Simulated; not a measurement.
# The stack of 1T-ZrS2 under 1T-TiSeTe, shifted by two thirds of the diagonal between two gates, part 2 of 2

Aim: screening and gap of the neutral stack of 1T-ZrS2 under 1T-TiSeTe, shifted by two thirds of the diagonal between oppositely charged gates.

Plane-wave DFT, PBE-D3(BJ), built-in PAW.

So far. Step 6 (Gated layer, displacement field 2.71 V/nm): There is no gap.

### Step 7. Gated layer, displacement field 3.62 V/nm

Contents of input.yaml:

```yaml
crystal:
  lattice:
    - [3.6144691373, 0.0, 0.0]
    - [-1.8072345687, 3.1302220941, 0.0]
    - [0.0, 0.0, 49.6313816027]
  atoms:
    - { symbol: S, position: [0.6666666667, 0.3333333333, 0.4009559951] }
    - { symbol: Zr, position: [0.0, 0.0, 0.4306317142] }
    - { symbol: S, position: [0.3333333333, 0.6666666667, 0.4603802089] }
    - { symbol: Te, position: [0.3333333333, 0.6666666667, 0.5329396375] }
    - { symbol: Ti, position: [0.6666666667, 0.3333333333, 0.5702758225] }
    - { symbol: Se, position: [0.0, 0.0, 0.5990440049] }
  periodic: [true, true, false]
  symmetry: { detect: true }
kpoints:
  mp_grid: { grid: [24, 24, 1] }
  band_path:
    path: [[0, 0, 0], [0.5, 0, 0], [0.33333333, 0.33333333, 0], [0, 0, 0]]
    npoints: 16
hamiltonian:
  xc: pbe
  dispersion: d3bj
scf:
  occupations: { method: fermi_dirac, width: 0.02585 }
  convergence: { dr2_threshold: 1.0e-10 }
output:
  forces: true
  eigenvalues: true
  dos: { projected: true, e_range: [-3, 3], de: 0.01 }
  write_potential: true
  write_density: true
  volumetric_format: npy
  elf: true
external_charges:
  - { charge: 0, barrier: 10, axis: 3, height: 32.731, sigma: 0.25 }
  - { charge: -0.022628, axis: 3, height: 34.231, sigma: 0.42 }
  - { charge: 0, barrier: 10, axis: 3, height: 16.9, sigma: 0.25 }
  - { charge: 0.022628, axis: 3, height: 15.4, sigma: 0.42 }
```

Command:

```
$ dft run input.yaml --threads 4 --pin off --max-ram 6144MiB --backend cpu --events-out ev --progress --plain --runs-dir out
```

Wall time 94 s (4 threads of Arm Neoverse V1, shared host); peak memory 1.8 GiB.

Running mean over a fixed 2.6 Å (it still follows the layers) of the planar mean; beyond a gate it holds the 10 eV model barrier. Electron's electrostatic potential energy less the Fermi level against z:

```
z (Å)  electron's electrostatic potential energy less the Fermi level (eV)
    4                                                                 14.0
    5                                                                 14.0
    6                                                                 14.0
    7                                                                 14.0
    8                                                                 14.0
    9                                                                 14.0
   10                                                                 14.0
   11                                                                 14.0
   12                                                                 14.0
   13                                                                 14.0
   14                                                                 14.0
   15                                                                 14.1
   16                                                                 12.7
   17                                                                 9.18
   18                                                                 5.08
   19                                                                0.513
   20                                                                -4.98
   21                                                                -9.17
   22                                                                -8.90
   23                                                                -3.27
   24                                                                 1.21
   25                                                                 1.97
   26                                                               -0.340
   27                                                                -3.38
   28                                                                -5.57
   29                                                                -5.54
   30                                                                -1.78
   31                                                                 2.33
   32                                                                 7.31
   33                                                                 11.7
   34                                                                 15.5
   35                                                                 16.1
   36                                                                 16.2
   37                                                                 16.2
   38                                                                 16.2
   39                                                                 16.2
   40                                                                 16.2
   41                                                                 16.2
   42                                                                 16.2
   43                                                                 16.2
   44                                                                 16.2
   45                                                                 16.2
```

There is no gap.

### Step 8. Gated layer, displacement field -1.81 V/nm

input.yaml, as its differences from that of step 7:

```diff
@@ -35,4 +35,4 @@
   - { charge: 0, barrier: 10, axis: 3, height: 32.731, sigma: 0.25 }
-  - { charge: -0.022628, axis: 3, height: 34.231, sigma: 0.42 }
+  - { charge: 0.011314, axis: 3, height: 34.231, sigma: 0.42 }
   - { charge: 0, barrier: 10, axis: 3, height: 16.9, sigma: 0.25 }
-  - { charge: 0.022628, axis: 3, height: 15.4, sigma: 0.42 }
+  - { charge: -0.011314, axis: 3, height: 15.4, sigma: 0.42 }
```

The job ended after 94 s (4 threads; peak memory 1.8 GiB; 6.2 min of CPU time).

There is no gap.

### Step 9. The series together

This step: plane-wave DFT, PBE-D3(BJ), built-in PAW; response to a displacement field between two gates.

The potential behind each gate is read from every run and counted from the uncharged case.

This step gave:

```yaml
electrostatic_distance_between_the_gates: 7.207 Å
geometric_distance_between_the_gates: 18.83 Å
```

Electron's potential behind the upper gate less behind the lower, less the value without field. Step of the electron's potential energy between the gates against displacement field D/eps0:

```
displacement field D/eps0 (V/nm)  step of the electron's potential energy between the gates (eV)
                           -1.81                                                           -1.31
                            0.00                                                               0
                            0.90                                                           0.652
                            1.81                                                            1.30
                            2.71                                                            1.95
                            3.62                                                            2.60
```

By hand: 3.62 V/nm over the 18.83 Å between the sheets would give 6.82 V in vacuum; the run has 2.60 V, as over 7.18 Å.

### Step 10. The same run with other settings

This step: plane-wave DFT, PBE-D3(BJ), built-in PAW, but for the change named below.

A run with a changed input: it repeats the earlier run at 0.905 V/nm with basis.ecutrho_ratio to 8, crystal.symmetry from detect: true to detect: false and hamiltonian.hubbard to sites: [species: Ti, l: d, u_eff: 4.0], double_counting: fll.

input.yaml, as its differences from that of step 8:

```diff
@@ -13,3 +13,3 @@
   periodic: [true, true, false]
-  symmetry: { detect: true }
+  symmetry: { detect: false }
 kpoints:
@@ -22,2 +22,3 @@
   dispersion: d3bj
+  hubbard: { sites: [{ species: Ti, l: d, u_eff: 4.0 }], double_counting: fll }
 scf:
@@ -28,3 +29,2 @@
   eigenvalues: true
-  dos: { projected: true, e_range: [-3, 3], de: 0.01 }
   write_potential: true
@@ -32,7 +32,8 @@
   volumetric_format: npy
-  elf: true
 external_charges:
   - { charge: 0, barrier: 10, axis: 3, height: 32.731, sigma: 0.25 }
-  - { charge: 0.011314, axis: 3, height: 34.231, sigma: 0.42 }
+  - { charge: -0.005657, axis: 3, height: 34.231, sigma: 0.42 }
   - { charge: 0, barrier: 10, axis: 3, height: 16.9, sigma: 0.25 }
-  - { charge: -0.011314, axis: 3, height: 15.4, sigma: 0.42 }
+  - { charge: 0.005657, axis: 3, height: 15.4, sigma: 0.42 }
+basis:
+  ecutrho_ratio: 8
```

The job ended after 9.4 s (4 threads; peak memory 2.8 GiB).

The program refused the input before any cycle.

The program's message: “Error: memory limit exceeded: the `energy derivatives` phase needs 7.71 GiB against the run's memory maximum of 6.00 GiB; largest carriers: hubbard atomic tables 2.18 GiB, hubbard raw tables 2.18 GiB, …”

### Step 11. The same run with other settings: scf.n_extra_bands = 4 and scf.occupations.width = 0.1

This step: plane-wave DFT, PBE-D3(BJ), built-in PAW.

Another changed input: it repeats the earlier run at 0.905 V/nm with scf.n_extra_bands to 4 and scf.occupations.width from 0.02585 to 0.1.

input.yaml, as its differences from that of step 10:

```diff
@@ -13,3 +13,3 @@
   periodic: [true, true, false]
-  symmetry: { detect: false }
+  symmetry: { detect: true }
 kpoints:
@@ -22,6 +22,6 @@
   dispersion: d3bj
-  hubbard: { sites: [{ species: Ti, l: d, u_eff: 4.0 }], double_counting: fll }
 scf:
-  occupations: { method: fermi_dirac, width: 0.02585 }
+  occupations: { method: fermi_dirac, width: 0.1 }
   convergence: { dr2_threshold: 1.0e-10 }
+  n_extra_bands: 4
 output:
@@ -37,3 +37 @@
   - { charge: 0.005657, axis: 3, height: 15.4, sigma: 0.42 }
-basis:
-  ecutrho_ratio: 8
```

Elapsed: 84 s, on 4 threads; peak memory 1.5 GiB.

Numbers from this step:

- energy at zero smearing: -20946.0220 eV
- potential beyond the upper barrier and gate, less the barrier, from the Fermi level: 5.280 eV

Electronic bands along the path, in eV, zero at the Fermi level:

```
  point  band 31  band 32  band 33  band 34  band 35  band 36  band 37  band 38
      Γ    -0.88    -0.88     0.41     0.41     0.82     0.82     0.83     1.05
halfway    -1.74    -1.67    -1.00    -0.49     0.27     0.55     1.36     1.46
      M    -2.33    -1.81    -1.69    -0.72    -0.05     0.14     1.28     1.58
halfway    -2.56    -2.30    -2.04    -1.74     0.61     0.89     1.35     1.44
      K    -2.78    -2.56    -2.29    -1.88     1.07     1.22     1.22     1.65
halfway    -2.31    -1.67    -1.35    -0.98     0.57     1.11     1.21     1.44
      Γ    -0.88    -0.88     0.41     0.41     0.82     0.82     0.83     1.05
```

```
                                                                                quantity  this run  earlier run  difference
potential beyond the upper barrier and gate, less the barrier, from the Fermi level (eV)     5.280        5.229       0.051
```

It moves by +0.0506 eV.

Of the bands kept, 3 cross the Fermi level on this path.

### Step 12. Results

```yaml
gap_with_uncharged_gates: none
electrostatic_distance_between_the_gates: 7.21 Å
geometric_distance_between_the_gates: 18.8 Å
gap_at_3p62_v_nm: none
```

**Reading.** The stack has no gap, with or without a field of 3.6 V/nm. The layers screen the field: the voltage is that of a vacuum gap 11.6 Å narrower than the real distance. The gates are charged sheets behind model barriers, not atoms. Gaps are the smaller of those on the path and on the mesh; band edges between these points would make them smaller still. The main runs have no spin polarisation; a magnetic state could lie lower and would change these results. Spin-orbit coupling is left out, which matters for the bands of elements this heavy.

[Logs are printed without paths, hosts, clocks, repeated set-up lines and the standing remarks that a program may print on its own settings, such as how far it seeks lower states.]

[Hosts, paths, dates, database ids (printed as entryN), source tags and the programs' standing remarks are cut or masked in the printed files.]

[Maps of the electrostatic potential energy from the program leave out the sawtooth potential of an applied field or a dipole correction, so their vacuum need not be flat; planar profiles and work functions include it.]
